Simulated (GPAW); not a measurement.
# Screening of a field by 2H-WSSe monolayer

Wanted: the out-of-plane polarisability of 2H-WSSe monolayer.

Program: GPAW 26.7.0. Level of theory: GPAW, PAW setups; layer in a repeated cell with vacuum, relaxation of atoms and in-plane cell, in the first sound run; inputs show where later runs differ. Results are calculated unless marked as measured.

## (1) The structure

The cell holds 3 atoms: 1 Se, 1 W and 1 S. Cell: a = 3.250 Å, b = 3.250 Å, c = 19.605 Å, α = 90.0°, β = 90.0°, γ = 120.0°. Vacuum lies along c.

Structure file:

```
Se W S
1.0
     3.25000    0.00000    0.00000
    -1.62500    2.81458    0.00000
     0.00000    0.00000   19.60480
Se W S
1 1 1
Direct
  0.33333 0.66667 0.40806
  0.00000 0.00000 0.50553
  0.33333 0.66667 0.59194
```

## (2) Relaxation

The atoms are relaxed first, since the surface dipole, and with it the work function, follows the positions of the outer layers.

run.py

```python
import json
import numpy as np
from ase import Atoms
from ase.filters import FrechetCellFilter
from ase.optimize import BFGS
from gpaw import GPAW, PW

slab = Atoms(
    ['Se', 'W', 'S'],
    positions=[
        [-0.00000, 1.87639, 8.00000],
        [0.00000, 0.00000, 9.91072],
        [-0.00000, 1.87639, 11.60481]],
    cell=[[3.25, 0.0, 0.0], [-1.625, 2.81458, 0.0], [0.0, 0.0, 19.6048]],
    pbc=[True, True, True])

slab.calc = GPAW(mode=PW(600), xc='PBE', kpts={'size': (12, 12, 1), 'gamma': True},
                 occupations={'name': 'fermi-dirac', 'width': 0.05}, nbands='160%',
                 convergence={'density': 1e-05}, maxiter=200,
                 symmetry={'tolerance': 1e-3}, txt='slab.txt')
result = {}
# The in-plane cell is free; stress needs a cell that repeats along all three vectors
path = []
opt = BFGS(FrechetCellFilter(slab, mask=[1, 1, 0, 0, 0, 1]), maxstep=0.2)
opt.attach(lambda: path.append((slab.get_potential_energy(), slab.positions.tolist(), slab.get_forces().tolist())))
result['relaxed'] = bool(opt.run(fmax=0.02, steps=45))
result['path'] = path
result['cell'] = slab.cell.tolist()
print('in-plane lattice', slab.cell.cellpar().round(4)[[0, 1, 5]])
energy = slab.get_potential_energy()
fermi = slab.calc.get_fermi_level()
v = slab.calc.get_electrostatic_potential().mean((0, 1)) - fermi
n = slab.calc.get_pseudo_density().mean((0, 1))
L = slab.cell[2, 2]
z = np.arange(len(v)) * L / len(v)
low, high = slab.positions[:, 2].min(), slab.positions[:, 2].max()
below, above = np.interp([low - 5.8, high + 5.8], z, v)
slopes = [np.interp(x, z, np.gradient(v, z)) for x in (low - 5.8, high + 5.8)]
eps = np.array([[slab.calc.get_eigenvalues(k, s) for k in range(len(slab.calc.get_ibz_k_points()))]
                for s in range(slab.calc.get_number_of_spins())]) - fermi
top, bottom = eps[eps < 0].max(), eps[eps > 0].min()
dipole = slab.get_dipole_moment()[2]
print(f'energy {energy:.4f} eV, Fermi level {fermi:.4f} eV, dipole {dipole:.5f} e A')
print(f'potential 5.8 A off the faces, from the Fermi level: lower {below:.4f} eV, upper {above:.4f} eV')
print(f'slope of the potential there: lower {slopes[0]:.5f}, upper {slopes[1]:.5f} eV/A')
print(f'nearest levels on the mesh: {top:.4f} and {bottom:.4f} eV')
print('magnetic moment', round(slab.get_magnetic_moment(), 3))
result.update(energy=energy, fermi=fermi, dipole=dipole, below=below, above=above, slopes=slopes, edges=[top, bottom],
              z=z.tolist(), v=v.tolist(), n=n.tolist(), positions=slab.positions.tolist(),
              forces=slab.get_forces(apply_constraint=False).tolist(), moments=slab.get_magnetic_moments().tolist())
json.dump(result, open('result.json', 'w'))
```

Launch:

```
$ OMP_NUM_THREADS=1 OPENBLAS_NUM_THREADS=1 python run.py
```

The log of the run:

```text
Step          Energy          fmax
BFGS:    0      -20.745662        2.594450
BFGS:    1      -20.929683        2.132756
BFGS:    2      -21.172048        0.857055
BFGS:    3      -21.204381        0.331547
BFGS:    4      -21.210010        0.321150
BFGS:    5      -21.225513        0.108987
BFGS:    6      -21.226471        0.036319
BFGS:    7      -21.226553        0.003217
in-plane lattice [  3.2516   3.2516 120.    ]
energy -21.2266 eV, Fermi level -0.2209 eV, dipole -0.05067 e A
potential 5.8 A off the faces, from the Fermi level: lower 4.4524 eV, upper 4.6957 eV
slope of the potential there: lower -0.05118, upper -0.05116 eV/A
nearest levels on the mesh: -0.8524 and 0.8453 eV
magnetic moment 0.0
```

It took 5.6 min on 1 thread of Arm Neoverse V1, shared host; peak memory 0.35 GiB.

Numbers from this step:

```
dipole along the normal                    : -0.05067 e·Å
levels nearest the Fermi level on the mesh : -0.8524, 0.8453 eV from the Fermi level
```

Electrostatic potential energy of an electron (without an applied field's), less the Fermi level, planar mean against z:

```csv
z (Å),"electrostatic potential energy of an electron (without an applied field's), less the Fermi level, planar mean (eV)"
0,4.57
1,4.52
2,4.47
3,4.42
4,4.37
5,4.31
6,4.19
7,2.63
8,-18.6
9,-6.10
10,-22.5
11,-9.44
12,-3.00
13,4.55
14,4.84
15,4.81
16,4.76
17,4.71
18,4.66
19,4.61
```

Table of pseudo valence density, planar mean by z:

```csv
z (Å),"pseudo valence density, planar mean (e/Å³)"
4,1.0e-5
5,2.0e-4
6,0.00395
7,0.0796
8,0.298
9,0.448
10,1.37
11,0.509
12,0.313
13,0.0200
14,8.5e-4
15,4.5e-5
```

The relaxation lowered the energy of the cell by 0.481 eV (energies extrapolated to zero smearing; the optimiser's log prints free energies). The largest force left on a free atom is 0.0032 eV/Å.

## (3) Plane waves, PBE

The work function is the vacuum plateau of the electrostatic potential less the Fermi level; a dipole layer lets the two faces have plateaus of their own.

This step: GPAW, PAW setups; slab in vacuum (GPAW 26.7.0).

The cell differs from the one that the last finished run ended in (c 19.605 → 19.252 Å).

run.py, as its differences from that of step 2:

```diff
@@ -3,4 +3,2 @@
 from ase import Atoms
-from ase.filters import FrechetCellFilter
-from ase.optimize import BFGS
 from gpaw import GPAW, PW
@@ -10,21 +8,14 @@
     positions=[
-        [-0.00000, 1.87639, 8.00000],
-        [0.00000, 0.00000, 9.91072],
-        [-0.00000, 1.87639, 11.60481]],
-    cell=[[3.25, 0.0, 0.0], [-1.625, 2.81458, 0.0], [0.0, 0.0, 19.6048]],
-    pbc=[True, True, True])
+        [-0.00000, 1.87729, 8.00000],
+        [0.00000, 0.00000, 9.71354],
+        [-0.00000, 1.87729, 11.25149]],
+    cell=[[3.25156, 0.0, 0.0], [-1.62578, 2.81593, 0.0], [0.0, 0.0, 19.2515]],
+    pbc=[True, True, False])
 
-slab.calc = GPAW(mode=PW(600), xc='PBE', kpts={'size': (12, 12, 1), 'gamma': True},
+slab.calc = GPAW(mode=PW(400), xc='PBE', kpts={'size': (12, 12, 1), 'gamma': True},
                  occupations={'name': 'fermi-dirac', 'width': 0.05}, nbands='160%',
                  convergence={'density': 1e-05}, maxiter=200,
+                 poissonsolver={'dipolelayer': 'xy'},
                  symmetry={'tolerance': 1e-3}, txt='slab.txt')
 result = {}
-# The in-plane cell is free; stress needs a cell that repeats along all three vectors
-path = []
-opt = BFGS(FrechetCellFilter(slab, mask=[1, 1, 0, 0, 0, 1]), maxstep=0.2)
-opt.attach(lambda: path.append((slab.get_potential_energy(), slab.positions.tolist(), slab.get_forces().tolist())))
-result['relaxed'] = bool(opt.run(fmax=0.02, steps=45))
-result['path'] = path
-result['cell'] = slab.cell.tolist()
-print('in-plane lattice', slab.cell.cellpar().round(4)[[0, 1, 5]])
 energy = slab.get_potential_energy()
```

The log of the run:

```text
energy -21.1926 eV, Fermi level -0.1438 eV, dipole -0.03687 e A
potential 5.8 A off the faces, from the Fermi level: lower 4.2129 eV, upper 4.9438 eV
slope of the potential there: lower -0.00001, upper 0.00004 eV/A
nearest levels on the mesh: -0.8537 and 0.8447 eV
magnetic moment 0.0
```

Wall time 26 s (1 thread); peak memory 0.19 GiB.

Numbers from this step:

```
dipole along the normal                    : -0.03687 e·Å
levels nearest the Fermi level on the mesh : -0.8537, 0.8447 eV from the Fermi level
upper work function                        : 4.944 eV
lower work function                        : 4.213 eV
upper ionisation energy                    : 5.798 eV
```

Table of electrostatic potential energy of an electron (without an applied field's), less the Fermi level, planar mean by z:

z (Å), electrostatic potential energy of an electron (without an applied field's), less the Fermi level, planar mean (eV) and a bar from the least value:
```
      0.0        4.6 ##############################
      0.5        4.2 #############################
      1.0        4.2 #############################
      1.5        4.2 #############################
      2.0        4.2 #############################
      2.5        4.2 #############################
      3.0        4.2 #############################
      3.5        4.2 #############################
      4.0        4.2 #############################
      4.5        4.2 #############################
      5.0        4.2 #############################
      5.5        4.2 #############################
      6.0        4.1 #############################
      6.5        3.6 ############################
      7.0        1.4 ##########################
      7.5       -7.4 ################
      8.0      -21.9 
      8.5       -9.4 ##############
      9.0       -7.8 ################
      9.5      -20.5 ##
     10.0      -18.7 ####
     10.5       -7.5 ################
     11.0      -14.1 #########
     11.5      -12.8 ##########
     12.0        0.3 #########################
     12.5        4.0 #############################
     13.0        4.7 ##############################
     13.5        4.9 ##############################
     14.0        4.9 ##############################
     14.5        4.9 ##############################
     15.0        4.9 ##############################
     15.5        4.9 ##############################
     16.0        4.9 ##############################
     16.5        4.9 ##############################
     17.0        4.9 ##############################
     17.5        4.9 ##############################
     18.0        4.9 ##############################
     18.5        4.9 ##############################
     19.0        4.8 ##############################
```

Table of pseudo valence density, planar mean by z:

| z (Å) | pseudo valence density, planar mean (e/Å³) |
| --- | --- |
| 4 | 1.9e-5 |
| 5 | 3.6e-4 |
| 6 | 0.00685 |
| 7 | 0.136 |
| 8 | 0.259 |
| 9 | 0.481 |
| 10 | 1.05 |
| 11 | 0.476 |
| 12 | 0.221 |
| 13 | 0.0113 |
| 14 | 5.0e-4 |
| 15 | 2.4e-5 |

The layer is gapped, so the Fermi level lies somewhere inside the gap, set by smearing and numerics, and these work functions are no property of the material; the band edges below the vacuum level are. The potential is flat to 3.9e-5 eV/Å where it is read, so the vacuum is wide enough.

## (4) In a field

A uniform field along the normal polarises the slab; the atoms stay fixed, so this is the electronic response alone.

run.py, as its differences from that of step 3:

```diff
@@ -4,2 +4,3 @@
 from gpaw import GPAW, PW
+from gpaw.external import ConstantElectricField
 
@@ -18,2 +19,3 @@
                  poissonsolver={'dipolelayer': 'xy'},
+                 external=ConstantElectricField(-0.2, [0, 0, 1]),
                  symmetry={'tolerance': 1e-3}, txt='slab.txt')
```

The log of the run:

```text
energy -21.2054 eV, Fermi level -0.1376 eV, dipole -0.09097 e A
potential 5.8 A off the faces, from the Fermi level: lower 3.6698 eV, upper 5.4675 eV
slope of the potential there: lower -0.00000, upper 0.00005 eV/A
nearest levels on the mesh: -0.8494 and 0.8472 eV
magnetic moment 0.0
```

It took 1.7 min on 1 thread; peak memory 0.32 GiB.

Numbers from this step:

```
dipole along the normal                                         : -0.09097 e·Å
levels nearest the Fermi level on the mesh                      : -0.8494, 0.8472 eV from the Fermi level
potential below the slab, the applied field's own ramp left out : 3.670 eV from the Fermi level
potential above the slab, the applied field's own ramp left out : 5.468 eV from the Fermi level
```

Electrostatic potential energy of an electron (without an applied field's), less the Fermi level, planar mean against z:

```
z (Å)  electrostatic potential energy of an electron (without an applied field's), less the Fermi level, planar mean (eV)
  0.0                                                                                                                4.57
  0.5                                                                                                                3.67
  1.0                                                                                                                3.67
  1.5                                                                                                                3.67
  2.0                                                                                                                3.67
  2.5                                                                                                                3.67
  3.0                                                                                                                3.67
  3.5                                                                                                                3.67
  4.0                                                                                                                3.67
  4.5                                                                                                                3.67
  5.0                                                                                                                3.66
  5.5                                                                                                                3.64
  6.0                                                                                                                3.54
  6.5                                                                                                                3.08
  7.0                                                                                                               0.936
  7.5                                                                                                               -7.80
  8.0                                                                                                               -22.2
  8.5                                                                                                               -9.65
  9.0                                                                                                               -7.92
  9.5                                                                                                               -20.6
 10.0                                                                                                               -18.6
 10.5                                                                                                               -7.34
 11.0                                                                                                               -13.8
 11.5                                                                                                               -12.4
 12.0                                                                                                               0.758
 12.5                                                                                                                4.47
 13.0                                                                                                                5.25
 13.5                                                                                                                5.42
 14.0                                                                                                                5.46
 14.5                                                                                                                5.46
 15.0                                                                                                                5.47
 15.5                                                                                                                5.47
 16.0                                                                                                                5.47
 16.5                                                                                                                5.47
 17.0                                                                                                                5.47
 17.5                                                                                                                5.47
 18.0                                                                                                                5.47
 18.5                                                                                                                5.47
 19.0                                                                                                                5.18
```

The dipole is now -0.0910 e Å, against -0.037 in the run without a field.

(Part 1 of 2 ends here.)

[Logs are printed without paths, hosts, clocks, repeated set-up lines and the standing remarks that a program may print on its own settings, such as how far it seeks lower states.]

[Hosts, paths, dates, database ids (printed as entryN), source tags and the programs' standing remarks are cut or masked in the printed files.]
